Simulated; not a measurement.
# TiO2 monolayer (1T): modes against biaxial strain in the plane of the sheet, part 2 of 2

Aim: how do the optical modes of TiO2 monolayer (1T) shift and split under this strain?

DFT PBE, scalar-relativistic, plane waves, PAW; PAW set soft_1.

So far, highest optical mode at the zone centre (no LO-TO term) (cm⁻¹): step 5 (modes at rest) 618.

### 7. Zone-centre modes of the member: biaxial strain of +5 % in the plane of the sheet (continued)

Without the LO-TO term. Patterns of degenerate modes are one choice out of their space. Modes at Γ, with each element's share of the kinetic energy (negative means imaginary):

```csv
mode,frequency (cm⁻¹),symmetry,Ti %,O %
1,-219.6,Eu,40,60
2,-219.6,Eu,40,60
3,0.0,acoustic,60,40
4,0.0,acoustic,60,40
5,0.0,acoustic,60,40
6,447.5,Eg,0,100
7,447.5,Eg,0,100
8,529.1,A1g,0,100
9,553.9,A2u,40,60
```

Displacements in mode 2 (-219.6 cm⁻¹), the largest set to 1:
```
Ti1  0.00  0.67  0.00
O2   0.00 -1.00  0.00
O3   0.00 -1.00  0.00
```

Displacements in mode 8 (529.1 cm⁻¹), the largest set to 1:
```
Ti1  0.00  0.00  0.00
O2   0.00  0.00 -1.00
O3   0.00  0.00  1.00
```

The lowest optical mode is imaginary, 219.6i cm⁻¹, so the energy falls along it, and the highest lies at 553.9 cm⁻¹.

Between step 5 and this run (strain 5 %) the value for the highest optical mode at the zone centre (no LO-TO term) moves from 618 cm⁻¹ to 554 cm⁻¹ (-10 %).

### 8. Relaxation of a member: biaxial strain of -3 % in the plane of the sheet

The cell takes a biaxial strain of -3 % in the plane of the sheet. The cell is held, and the atoms relax in it.

Contents of input.yaml:

```yaml
crystal:
  lattice:
    - [2.8995945746, 0.0, 0.0]
    - [-1.4497972873, 2.5111225623, 0.0]
    - [0.0, 0.0, 28.308]
  atoms:
    - { symbol: Ti, position: [0.0, 0.0, 0.3532570298] }
    - { symbol: O, position: [0.3333333333, 0.6666666667, 0.3882265024] }
    - { symbol: O, position: [0.6666666667, 0.3333333333, 0.3182875572] }
  periodic: [true, true, false]
kpoints:
  mp_grid: { grid: [9, 9, 1] }
hamiltonian:
  xc: pbe
  pseudopotentials: { kind: paw, paw: { folder: soft_1 } }
scf:
  occupations: { method: fixed }
output:
  forces: true
  stress: true
  eigenvalues: true
relax:
  adjacent_minimum: "off"
  f_tol: 0.001
  max_steps: 60
```

Command:

```sh
dft run input.yaml --threads 4 --pin off --max-ram 16384MiB --backend cpu --events-out ev --progress --plain --runs-dir out
```

Run time: 3.7 s. Hardware: 4 threads of Arm Neoverse V1, shared host; peak memory 0.45 GiB; 13 s of CPU time.

Step by step:

```csv
step,energy less that of the first step (eV),largest force component (eV/Å)
1,0.0000,0.2733
2,-0.0032,0.0651
3,-0.0034,0.0001
4,-0.0034,0.0001
```

The run keeps the 12 symmetry operations that it works with, so distortions that break them were not tested.

The atoms that moved most (Å):

```
atom     dx     dy      dz  length
  O3  0.000  0.000  -0.013   0.013
  O2  0.000  0.000   0.013   0.013
```

Final coordinates:

```xyz
3
Lattice="2.8996 0.0000 0.0000 -1.4498 2.5111 0.0000 0.0000 0.0000 28.3080" Properties=species:S:1:pos:R:3
Ti    0.0000    0.0000   10.0000
O     0.0000    1.6741   11.0025
O     1.4498    0.8370    8.9975
```

This step gave:

- gap on the k-mesh: 2.998 eV
- area per atom: 2.427 Å²

The largest force component left is 0.055 meV/Å.

### 9. Zone-centre modes of the member: biaxial strain of -3 % in the plane of the sheet

The zone-centre modes follow for biaxial strain of -3 % in the plane of the sheet.

input.yaml, the sections that differ from step 8:

```yaml
crystal:
  lattice:
    - [2.8995945746, 0.0, 0.0]
    - [-1.4497972873, 2.5111225623, 0.0]
    - [0.0, 0.0, 28.308]
  atoms:
    - { symbol: Ti, position: [0.0, 0.0, 0.3532570298] }
    - { symbol: O, position: [0.3333333333, 0.6666666667, 0.3886704776] }
    - { symbol: O, position: [0.6666666667, 0.3333333333, 0.317843582] }
  periodic: [true, true, false]
output:
  eigenvalues: true
phonons:
  method: dfpt
# kpoints, hamiltonian, scf: as in step 8
# relax: removed
```

Wall time 17 s (4 threads); peak memory 0.7 GiB; 65 s of CPU time.

Numbers from this step:

```yaml
sum_rule_residual_before_enforcement: 3.44e-5 eV/Å²
highest_optical_mode_at_the_zone_centre_no_lo_to_term: 660.0 cm⁻¹
lowest_optical_zone_centre_mode: 214.8 cm⁻¹
```

Without the LO-TO term. Patterns of degenerate modes are one choice out of their space. Modes at Γ, with each element's share of the kinetic energy:

```
mode  frequency (cm⁻¹)  symmetry  Ti %  O %
   1               0.0  acoustic    60   40
   2               0.0  acoustic    60   40
   3               0.0  acoustic    60   40
   4             214.8        Eu    40   60
   5             214.8        Eu    40   60
   6             497.1        Eg     0  100
   7             497.1        Eg     0  100
   8             604.9       A1g     0  100
   9             660.0       A2u    40   60
```

Displacements in mode 4 (214.8 cm⁻¹), the largest set to 1:
```
Ti1 -0.05  0.67  0.00
O2   0.08 -1.00  0.00
O3   0.08 -1.00  0.00
```

Displacements in mode 9 (660.0 cm⁻¹), the largest set to 1:
```
Ti1  0.00  0.00  0.67
O2   0.00  0.00 -1.00
O3   0.00  0.00 -1.00
```

The lowest optical mode is real, 215 cm⁻¹, and the highest lies at 660.0 cm⁻¹.

For the highest optical mode at the zone centre (no LO-TO term), step 5 gave 618 cm⁻¹; this run, with strain -3 %, gives 660 cm⁻¹ (+7 %).

### 10. The series together

The members are set side by side, also those not shown above.

Energies are extrapolated to zero smearing, and E0 is that at rest; imaginary frequencies occur in the series; the cell is clamped and the atoms are relaxed. State of the crystal along the series:

| strain (%) | E - E0 (meV/atom) | gap on mesh (eV) |
| --- | --- | --- |
| -3 | 31.06 | 2.998 |
| -2 | 13.52 | 2.919 |
| -1 | 3.29 | 2.84 |
| 0 | 0 | 2.752 |
| 1 | 3.163 | 2.666 |
| 2 | 12.43 | 2.583 |
| 3 | 27.4 | 2.502 |
| 4 | 47.7 | 2.424 |
| 5 | 72.98 | 2.349 |

Optical modes are counted from below at rest and tracked from member to member by their patterns, and modes that stay within 0.3 cm⁻¹ of each other stand once; labels, where given, are those at rest; imaginary frequencies occur in the series; the cell is clamped and the atoms are relaxed. Optical modes along the series:

```csv
strain (%),optical mode 1 Eu (cm⁻¹),optical mode 2 Eg (cm⁻¹),optical mode 3 A1g (cm⁻¹),optical mode 4 A2u (cm⁻¹)
-3,214.8,497.1,604.9,660
-2,188.2,491.9,595.8,645.6
-1,155.1,486.4,586.6,631.4
0,110.9,480.4,577.3,617.6
1,16.33,474.3,567.9,604.1
2,-109.1,467.8,558.4,591
3,-155.3,461.2,548.7,578.2
4,-190.4,454.4,539,565.9
5,-219.6,447.5,529.1,553.9
```

Value and slope at zero strain of a cubic (a lower polynomial where under five rows exist) through the rows within 2 % of rest. Slopes at rest:

```
              mode  frequency (cm⁻¹)  shift per percent of strain (cm⁻¹)
 optical mode 2 Eg             480.4                               -6.06
optical mode 3 A1g             577.3                               -9.36
optical mode 4 A2u             617.6                              -13.66
```

### 11. Outcome

- members: 9
- highest optical mode at the zone centre (no LO-TO term), at rest: 617.6 cm⁻¹
- optical mode 2 Eg, shift per percent: -6.06 cm⁻¹
- optical mode 3 A1g, shift per percent: -9.36 cm⁻¹
- optical mode 4 A2u, shift per percent: -13.66 cm⁻¹

What this shows: The fastest shift in the table of slopes is -13.7 cm⁻¹ for each percent (optical mode 4 A2u). A mode is imaginary at strain (%) 2, 3, 4 and 5, where this structure is not a minimum. These are harmonic frequencies at zero temperature: anharmonic shifts, linewidths and thermal expansion are left out. The starting cell was built on a prototype and not taken from a measurement. Only the zone centre was solved, so an instability at another wavevector cannot show here. In a sheet the LO-TO splitting vanishes at the zone centre, so no such term is missing here.

[Logs are printed without paths, hosts, clocks, repeated set-up lines and the standing remarks that a program may print on its own settings, such as how far it seeks lower states.]

[Hosts, paths, dates, database ids (printed as entryN), source tags and the programs' standing remarks are cut or masked in the printed files.]
